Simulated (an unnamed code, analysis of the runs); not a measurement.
# linear Tl chain: one bond drawn out, part 2 of 2

Aim: how does the conductance of a linear Tl chain fall as one bond is opened?

unnamed code; DFT PBE, plane waves, PAW; relaxation of a chain's period (the session's first sound run).

So far, conductance of the junction (G₀): step 4 (transmission, stretch of the bond -0.2 Å, k-mesh 1×1×4) 2.96; step 5 (stretch of the bond 0.3 Å) 2.92; step 7 (stretch of the bond 0.7 Å) 2.59; step 8 (stretch of the bond 1.2 Å) 1.83.

## (9) Transmission, stretch of the bond 1.8 Å, k-mesh 1×1×4

The bond is now opened by 1.8 Å, the other bonds kept.

The cell differs from the one that the last finished run ended in (c 37.523 → 38.123 Å).

Contents of input.yaml:

```yaml
crystal:
  lattice:
    - [7.5, 0.0, 0.0]
    - [0.0, 7.5, 0.0]
    - [0.0, 0.0, 38.1228172029]
  atoms:
    - { symbol: Tl, position: [0.5, 0.5, 0.0] }
    - { symbol: Tl, position: [0.5, 0.5, 0.079398682] }
    - { symbol: Tl, position: [0.5, 0.5, 0.158797364] }
    - { symbol: Tl, position: [0.5, 0.5, 0.238196045] }
    - { symbol: Tl, position: [0.5, 0.5, 0.317594727] }
    - { symbol: Tl, position: [0.5, 0.5, 0.396993409] }
    - { symbol: Tl, position: [0.5, 0.5, 0.523607909] }
    - { symbol: Tl, position: [0.5, 0.5, 0.603006591] }
    - { symbol: Tl, position: [0.5, 0.5, 0.682405273] }
    - { symbol: Tl, position: [0.5, 0.5, 0.761803955] }
    - { symbol: Tl, position: [0.5, 0.5, 0.841202636] }
    - { symbol: Tl, position: [0.5, 0.5, 0.920601318] }
kpoints:
  mp_grid: { grid: [1, 1, 4] }
scf:
  occupations: { method: fermi_dirac, width: 0.05 }
hamiltonian:
  xc: pbe
output:
  transmission:
    e_range: [-2, 2]
    de: 0.035
    kmesh: [1, 1]
    reduced_basis: true
    leads: [[11, 0]]
  dos: { projected: true, e_range: [-4, 3] }
  write_potential: true
  write_density: true
  volumetric_format: npy
  elf: true
```

The run is started by

```sh
$ dft run input.yaml --threads 4 --pin off --max-ram 8192MiB --backend cpu --events-out ev --progress --plain --runs-dir out
```

Elapsed: 29 s, on 4 threads of Intel Xeon Platinum 8488C (Sapphire Rapids), shared host; peak memory 3.2 GiB.

Transmission, one spin against energy, zero at the Fermi level:

energy (eV), transmission, one spin and a bar:
```
   -2.000       0.00 
   -1.790       0.00 
   -1.615       0.00 
   -1.405       0.00 
   -1.195       0.05 #
   -0.985       0.21 #####
   -0.810       0.31 ########
   -0.600       0.37 #########
   -0.390       0.41 ##########
   -0.215       0.43 ##########
   -0.005       0.97 ########################
    0.205       0.71 #################
    0.415       0.64 ################
    0.590       0.66 ################
    0.800       0.70 #################
    1.010       0.75 ##################
    1.185       0.79 ###################
    1.395       0.85 #####################
    1.605       0.92 #######################
    1.815       1.06 ##########################
    1.920       1.22 ##############################
```

The conductance is 0.913 G₀, with 3 channels a spin open in the lead. The conductance is 0.50 times that of the last run that gave one. The lead's Hamiltonian steps by 3.6 meV, which the program lets pass, though it counts in the error estimate.

## (10) Conductance and thermopower from T(E)

This step: Landauer integrals over the computed T(E), interpolated linearly between its energies (analysis of the runs above).

This step gave:

```yaml
conductance_at_300_k_interpolated_from_t_e: 0.9080 G₀
thermopower_at_300_k: -8.242 μV/K
lorenz_number_over_l0: 0.8569
```

T(E) held rigid; rough near sharp steps of T(E). Table of conductance at 300 K by shift of the leads' level:

```tsv
shift of the leads' level (eV)	conductance at 300 K (G₀)
-1.30	0.00314
-1.20	0.0458
-1.15	0.0871
-1.05	0.167
-1.00	0.202
-0.90	0.262
-0.80	0.309
-0.75	0.329
-0.65	0.361
-0.60	0.374
-0.50	0.394
-0.40	0.410
-0.35	0.416
-0.25	0.427
-0.20	0.441
-0.10	0.624
0.00	0.908
0.05	0.905
0.15	0.773
0.20	0.720
0.30	0.663
0.35	0.651
0.45	0.645
0.55	0.653
0.60	0.660
0.70	0.679
0.75	0.689
0.85	0.711
0.95	0.734
1.00	0.746
1.10	0.771
1.15	0.784
1.25	0.811
1.35	0.839
1.40	0.854
1.50	0.886
1.55	0.903
1.65	0.946
```

T(E) held rigid; rough near sharp steps of T(E). Table of thermopower at 300 K by shift of the leads' level:

```tsv
shift of the leads' level (eV)	thermopower at 300 K (μV/K)
-1.30	-332
-1.20	-116
-1.15	-69.6
-1.05	-32.2
-1.00	-24.1
-0.90	-14.9
-0.80	-9.85
-0.75	-8.13
-0.65	-5.62
-0.60	-4.70
-0.50	-3.31
-0.40	-2.36
-0.35	-2.07
-0.25	-3.61
-0.20	-10.4
-0.10	-36.7
0.00	-8.24
0.05	5.59
0.15	11.4
0.20	8.95
0.30	3.75
0.35	1.97
0.45	-0.246
0.55	-1.41
0.60	-1.75
0.70	-2.14
0.75	-2.24
0.85	-2.34
0.95	-2.37
1.00	-2.39
1.10	-2.42
1.15	-2.44
1.25	-2.48
1.35	-2.55
1.40	-2.61
1.50	-2.83
1.55	-3.04
1.65	-3.87
```

The two levels move by half the bias each and T(E) is held rigid. Table of current from the zero-bias T(E) by bias:

```tsv
bias (V)	current from the zero-bias T(E) (μA)
0.000	0
0.100	6.89
0.200	13.0
0.300	18.3
0.400	23.0
0.500	27.4
0.600	31.6
0.700	35.8
0.800	39.9
0.900	44.0
1.000	48.0
1.100	52.0
1.200	56.1
1.300	60.1
1.400	64.0
1.500	68.0
1.600	71.9
1.700	75.8
1.800	79.6
1.900	83.4
2.000	87.1
```

The thermopower is -8.24 μV/K. The Lorenz ratio is 0.86, where the Wiedemann-Franz law gives 1. Moving the level by up to 0.1 eV either way gives -37 to 11 μV/K.

## (11) Transmission, stretch of the bond 2.5 Å, k-mesh 1×1×4

This step: DFT PBE, plane waves, PAW; transmission of a junction in a chain (unnamed code).

The bond is now opened by 2.5 Å, the other bonds kept.

The cell differs from the one that the last finished run ended in (c 38.123 → 38.823 Å).

Contents of input.yaml:

```yaml
crystal:
  lattice:
    - [7.5, 0.0, 0.0]
    - [0.0, 7.5, 0.0]
    - [0.0, 0.0, 38.8228172029]
  atoms:
    - { symbol: Tl, position: [0.5, 0.5, 0.0] }
    - { symbol: Tl, position: [0.5, 0.5, 0.077967073] }
    - { symbol: Tl, position: [0.5, 0.5, 0.155934147] }
    - { symbol: Tl, position: [0.5, 0.5, 0.23390122] }
    - { symbol: Tl, position: [0.5, 0.5, 0.311868293] }
    - { symbol: Tl, position: [0.5, 0.5, 0.389835366] }
    - { symbol: Tl, position: [0.5, 0.5, 0.53219756] }
    - { symbol: Tl, position: [0.5, 0.5, 0.610164634] }
    - { symbol: Tl, position: [0.5, 0.5, 0.688131707] }
    - { symbol: Tl, position: [0.5, 0.5, 0.76609878] }
    - { symbol: Tl, position: [0.5, 0.5, 0.844065853] }
    - { symbol: Tl, position: [0.5, 0.5, 0.922032927] }
kpoints:
  mp_grid: { grid: [1, 1, 4] }
scf:
  occupations: { method: fermi_dirac, width: 0.05 }
hamiltonian:
  xc: pbe
output:
  transmission:
    e_range: [-2, 2]
    de: 0.035
    kmesh: [1, 1]
    reduced_basis: true
    leads: [[11, 0]]
  dos: { projected: true, e_range: [-4, 3] }
  write_potential: true
  write_density: true
  volumetric_format: npy
```

It took 30 s on 4 threads; peak memory 3.3 GiB.

The conductance is 0.320 G₀, with 3 channels a spin open in the lead. The conductance is 0.35 times that of the last run that gave one. The lead's Hamiltonian steps by 4.8 meV, which the program lets pass, though it counts in the error estimate.

## (12) The open system, stretch of the bond 3.3 Å, k-mesh 1×1×4

The bond is now opened by 3.3 Å, the other bonds kept.

The cell differs from the one that the last finished run ended in (c 38.823 → 39.623 Å).

input.yaml, the sections that differ from step 11:

```yaml
crystal:
  lattice:
    - [7.5, 0.0, 0.0]
    - [0.0, 7.5, 0.0]
    - [0.0, 0.0, 39.6228172029]
  atoms:
    - { symbol: Tl, position: [0.5, 0.5, 0.0] }
    - { symbol: Tl, position: [0.5, 0.5, 0.076392888] }
    - { symbol: Tl, position: [0.5, 0.5, 0.152785776] }
    - { symbol: Tl, position: [0.5, 0.5, 0.229178664] }
    - { symbol: Tl, position: [0.5, 0.5, 0.305571552] }
    - { symbol: Tl, position: [0.5, 0.5, 0.38196444] }
    - { symbol: Tl, position: [0.5, 0.5, 0.541642672] }
    - { symbol: Tl, position: [0.5, 0.5, 0.61803556] }
    - { symbol: Tl, position: [0.5, 0.5, 0.694428448] }
    - { symbol: Tl, position: [0.5, 0.5, 0.770821336] }
    - { symbol: Tl, position: [0.5, 0.5, 0.847214224] }
    - { symbol: Tl, position: [0.5, 0.5, 0.923607112] }
# kpoints, scf, hamiltonian, output: as in step 11
```

Wall time 29 s (4 threads); peak memory 3.3 GiB.

The transmission, one spin by energy, zero at the Fermi level:

energy (eV), transmission, one spin and a bar:
```
    -2.00       0.00 
    -1.90       0.00 
    -1.79       0.00 
    -1.69       0.00 
    -1.58       0.00 
    -1.48       0.00 
    -1.37       0.00 
    -1.23       0.00 
    -1.12       0.01 
    -1.02       0.01 
    -0.92       0.02 #
    -0.81       0.02 #
    -0.70       0.03 #
    -0.60       0.04 #
    -0.49       0.04 #
    -0.39       0.05 #
    -0.28       0.05 #
    -0.18       0.05 ##
    -0.07       0.07 ##
    -0.01       0.09 ###
     0.07       0.09 ###
     0.17       0.08 ##
     0.28       0.08 ##
     0.38       0.09 ###
     0.48       0.10 ###
     0.59       0.11 ###
     0.69       0.12 ###
     0.80       0.13 ####
     0.91       0.15 ####
     1.01       0.16 #####
     1.11       0.19 ######
     1.22       0.22 ######
     1.36       0.27 ########
     1.47       0.32 #########
     1.57       0.39 ############
     1.68       0.50 ###############
     1.78       0.68 ####################
     1.89       0.95 ############################
     1.92       1.02 ##############################
     1.99       0.68 ####################
```

The conductance is 0.0859 G₀, with 3 channels a spin open in the lead. The conductance is 0.27 times that of the last run that gave one. The lead's Hamiltonian steps by 5.5 meV, which the program lets pass, though it counts in the error estimate.

## (13) Transmission, stretch of the bond 4.2 Å, k-mesh 1×1×3

The bond is now opened by 4.2 Å, the other bonds kept.

The cell differs from the one that the last finished run ended in (c 39.623 → 40.523 Å).

input.yaml, the sections that differ from step 12:

```yaml
crystal:
  lattice:
    - [7.5, 0.0, 0.0]
    - [0.0, 7.5, 0.0]
    - [0.0, 0.0, 40.5228172029]
  atoms:
    - { symbol: Tl, position: [0.5, 0.5, 0.0] }
    - { symbol: Tl, position: [0.5, 0.5, 0.074696224] }
    - { symbol: Tl, position: [0.5, 0.5, 0.149392448] }
    - { symbol: Tl, position: [0.5, 0.5, 0.224088672] }
    - { symbol: Tl, position: [0.5, 0.5, 0.298784896] }
    - { symbol: Tl, position: [0.5, 0.5, 0.37348112] }
    - { symbol: Tl, position: [0.5, 0.5, 0.551822656] }
    - { symbol: Tl, position: [0.5, 0.5, 0.62651888] }
    - { symbol: Tl, position: [0.5, 0.5, 0.701215104] }
    - { symbol: Tl, position: [0.5, 0.5, 0.775911328] }
    - { symbol: Tl, position: [0.5, 0.5, 0.850607552] }
    - { symbol: Tl, position: [0.5, 0.5, 0.925303776] }
kpoints:
  mp_grid: { grid: [1, 1, 3] }
# scf, hamiltonian, output: as in step 12
```

It took 27 s on 4 threads; peak memory 2.6 GiB; 96 s of CPU time.

The conductance is 0.0190 G₀, with 3 channels a spin open in the lead. The conductance is 0.22 times that of the last run that gave one. The lead's Hamiltonian steps by 5.9 meV, which the program lets pass, though it counts in the error estimate.

## (14) Side by side

Times are for 4 threads of Intel Xeon Platinum 8488C (Sapphire Rapids), shared host. The runs compared:

```tsv
no.	stretch of the bond (Å)	conductance at 300 K (G₀)	time	memory (GiB)
1	-0.2	2.965	37 s	3.1
2	0.3	2.923	26 s	3.1
3	0.7	2.590	25 s	3.1
4	1.2	1.834	29 s	3.2
5	1.8	0.9130	29 s	3.2
6	2.5	0.3203	30 s	3.3
7	3.3	0.08586	29 s	3.3
8	4.2	0.01902	27 s	2.6
```

The runs together. The transmission by energy, zero at the Fermi level:

```tsv
energy (eV)	-0.2	0.3	1.2	1.8	3.3	4.2
-2.000	0	0	0	0	0	0
-1.790	0	0	0	0	0	0
-1.615	0	0	0	0	0	0
-1.405	0	0	0	0	0	0
-1.195	0	0.892	0.166	0.0467	0.00272	4.8e-4
-0.985	0.999	0.987	0.542	0.214	0.0136	0.00247
-0.810	0.999	0.990	0.647	0.307	0.0238	0.00458
-0.600	0.999	0.991	0.701	0.374	0.0354	0.00729
-0.390	0.998	0.990	0.722	0.411	0.0453	0.0100
-0.215	0.998	0.990	0.728	0.429	0.0527	0.0124
-0.005	2.98	2.94	1.92	0.972	0.0895	0.0195
0.205	2.95	2.87	1.47	0.707	0.0826	0.0212
0.415	2.92	2.81	1.29	0.643	0.0917	0.0263
0.590	2.92	2.81	1.30	0.658	0.106	0.0330
0.800	2.92	2.82	1.34	0.699	0.130	0.0450
1.010	2.93	2.83	1.39	0.748	0.164	0.0644
1.185	2.93	2.84	1.43	0.793	0.206	0.0908
1.395	2.94	2.84	1.47	0.852	0.283	0.148
1.605	2.94	2.84	1.49	0.924	0.424	0.277
1.815	2.94	2.83	1.52	1.06	0.758	0.660
```

## (15) The trend

This step: exponential fit of the tunnelling conductance (analysis of the runs above).

A straight line through the logarithm tests for exponential decay.

Conductance of the junction against stretch of one bond:

```tsv
stretch of one bond (Å)	conductance of the junction (G₀)
1.800	0.913
2.500	0.320
3.300	0.0859
4.200	0.0190
```

Least-squares line through the logarithm of the conductance of the junction (ln values against stretch of one bond). The fit:

```tsv
slope	intercept	r.m.s. residual	points
-1.618	2.863	0.03515	4
```

By hand, from the two widest gaps: β = ln(0.0859 / 0.0190) / 0.9 Å = 1.67 per Å. With G ∝ exp(−2κd), κ = 0.837 Å⁻¹, and a flat barrier of ħ²κ²/2m = 3.81 eV·Å² × κ² = 2.67 eV would give it.

## (16) A varied input: output.transmission.temperature = 900.0

This step: DFT PBE, plane waves, PAW; transmission of a junction in a chain; changed: output.transmission.temperature = 900.0 (unnamed code).

The atoms of the transmission run (1.2 Å) are kept and the input is varied, to see whether the result depends on it.

Contents of input.yaml:

```yaml
crystal:
  lattice:
    - [7.5, 0.0, 0.0]
    - [0.0, 7.5, 0.0]
    - [0.0, 0.0, 37.5228172029]
  atoms:
    - { symbol: Tl, position: [0.5, 0.5, 0.0] }
    - { symbol: Tl, position: [0.5, 0.5, 0.080668288] }
    - { symbol: Tl, position: [0.5, 0.5, 0.161336576] }
    - { symbol: Tl, position: [0.5, 0.5, 0.242004865] }
    - { symbol: Tl, position: [0.5, 0.5, 0.322673153] }
    - { symbol: Tl, position: [0.5, 0.5, 0.403341441] }
    - { symbol: Tl, position: [0.5, 0.5, 0.515990271] }
    - { symbol: Tl, position: [0.5, 0.5, 0.596658559] }
    - { symbol: Tl, position: [0.5, 0.5, 0.677326847] }
    - { symbol: Tl, position: [0.5, 0.5, 0.757995135] }
    - { symbol: Tl, position: [0.5, 0.5, 0.838663424] }
    - { symbol: Tl, position: [0.5, 0.5, 0.919331712] }
kpoints:
  mp_grid: { grid: [1, 1, 4] }
scf:
  occupations: { method: fermi_dirac, width: 0.05 }
hamiltonian:
  xc: pbe
output:
  transmission:
    e_range: [-2, 2]
    de: 0.035
    kmesh: [1, 1]
    reduced_basis: true
    leads: [[11, 0]]
    temperature: 900.0
  dos: { projected: true, e_range: [-4, 3] }
  write_potential: true
  write_density: true
  volumetric_format: npy
```

The job ended after 29 s (4 threads; peak memory 3.2 GiB).

This step gave:

```yaml
energy_at_zero_smearing: -137316.8171 eV
transmission_at_the_energy_nearest_the_fermi_level_one_spin: 1.923
step_of_the_lead_s_hamiltonian: 2.2 meV
conductance_of_the_lead_as_this_run_defines_it: 2.753 G₀
conductance_of_the_junction: 1.532 G₀
```

The transmission, one spin by energy, zero at the Fermi level:

```tsv
energy (eV)	transmission, one spin
-2.00	0
-1.90	0
-1.79	0
-1.69	0
-1.58	0
-1.48	0
-1.37	0
-1.23	0.0227
-1.12	0.353
-1.02	0.508
-0.92	0.595
-0.81	0.647
-0.70	0.680
-0.60	0.701
-0.49	0.714
-0.39	0.722
-0.28	0.727
-0.18	0.729
-0.07	1.56
-0.01	1.92
0.07	1.82
0.17	1.54
0.28	1.38
0.38	1.31
0.48	1.29
0.59	1.30
0.69	1.32
0.80	1.34
0.91	1.37
1.01	1.39
1.11	1.42
1.22	1.44
1.36	1.46
1.47	1.47
1.57	1.48
1.68	1.49
1.78	1.51
1.89	1.55
1.96	1.62
1.99	0.854
```

It took 29 s against 29 s for the run it varies, and the conductance is 1.53 G₀ against 1.83 G₀.

The two runs compared:

```tsv
quantity	this run	the run it varies	difference
conductance of the lead as this run defines it (G₀)	2.7532	2.9945	-0.241
conductance of the junction (G₀)	1.5318	1.8343	-0.303
```

One result that differs is the conductance of the junction, 1.53 G₀ against 1.83 G₀.

## (17) A varied input

This step: DFT PBEsol, plane waves, PAW; transmission of a junction in a chain; changed: scf.occupations.method = "methfessel_paxton", scf.occupations.width = 0.2, scf.mixing.preconditioner = "local_kerker", hamiltonian.xc = "pbesol" (unnamed code).

input.yaml: that of step 16 with these lines changed.

```diff
@@ -21,5 +21,6 @@
 scf:
-  occupations: { method: fermi_dirac, width: 0.05 }
+  occupations: { method: methfessel_paxton, width: 0.2 }
+  mixing: { preconditioner: local_kerker }
 hamiltonian:
-  xc: pbe
+  xc: pbesol
 output:
@@ -31,3 +32,2 @@
     leads: [[11, 0]]
-    temperature: 900.0
   dos: { projected: true, e_range: [-4, 3] }
```

Elapsed: 30 s, on 4 threads; peak memory 3.1 GiB; 1.8 min of CPU time.

Residual by cycle:

cycle, log10 residual and a bar from the least value:
```
        1        0.0 ############################
        3        0.5 ##############################
        4       -0.1 ############################
        6       -0.7 ##########################
        8       -1.2 ########################
       10       -1.3 ########################
       11       -1.9 #####################
       13       -3.2 #################
       15       -5.5 ########
       17       -5.7 ########
       18       -6.1 ######
       20       -7.9
```

The run finished with changed settings (scf.occupations.method = "methfessel_paxton", scf.occupations.width = 0.2, scf.mixing.preconditioner = "local_kerker" and hamiltonian.xc = "pbesol"); it serves as a test.

## (18) Results

```json
{"conductance, bond stretched by -0.2 Å": "2.96 G₀", "conductance, bond stretched by 0.3 Å": "2.92 G₀", "conductance, bond stretched by 0.7 Å": "2.59 G₀", "conductance, bond stretched by 1.2 Å": "1.83 G₀", "conductance, bond stretched by 1.8 Å": "0.913 G₀", "conductance, bond stretched by 2.5 Å": "0.320 G₀", "conductance, bond stretched by 3.3 Å": "0.0859 G₀", "conductance, bond stretched by 4.2 Å": "0.0190 G₀", "mean slope of −ln G over the 4 widest gaps": "1.62 per Å, one decade in 1.42 Å"}
```

The conductance falls from 2.96 G₀ to 0.0190 G₀ as the bond goes from -0.2 to 4.2 Å of stretch. The fit over the 4 widest gaps begins near contact or bends, so its slope of 1.62 per Å is a mean and no vacuum decay constant. The other bonds were kept at the relaxed length, so the jump to contact of a real chain is absent. Transport is coherent and elastic here: the atoms are frozen, so scattering by vibrations plays no part. Spin-orbit coupling is left out, which matters for the bands of heavy atoms. The lead's cell of one atom keeps the chain straight and evenly spaced; a zigzag or dimerised form may lie lower.

[Logs are printed without paths, hosts, clocks, repeated set-up lines and the standing remarks that a program may print on its own settings, such as how far it seeks lower states.]

[Hosts, paths, dates, database ids (printed as entryN), source tags and the programs' standing remarks are cut or masked in the printed files.]
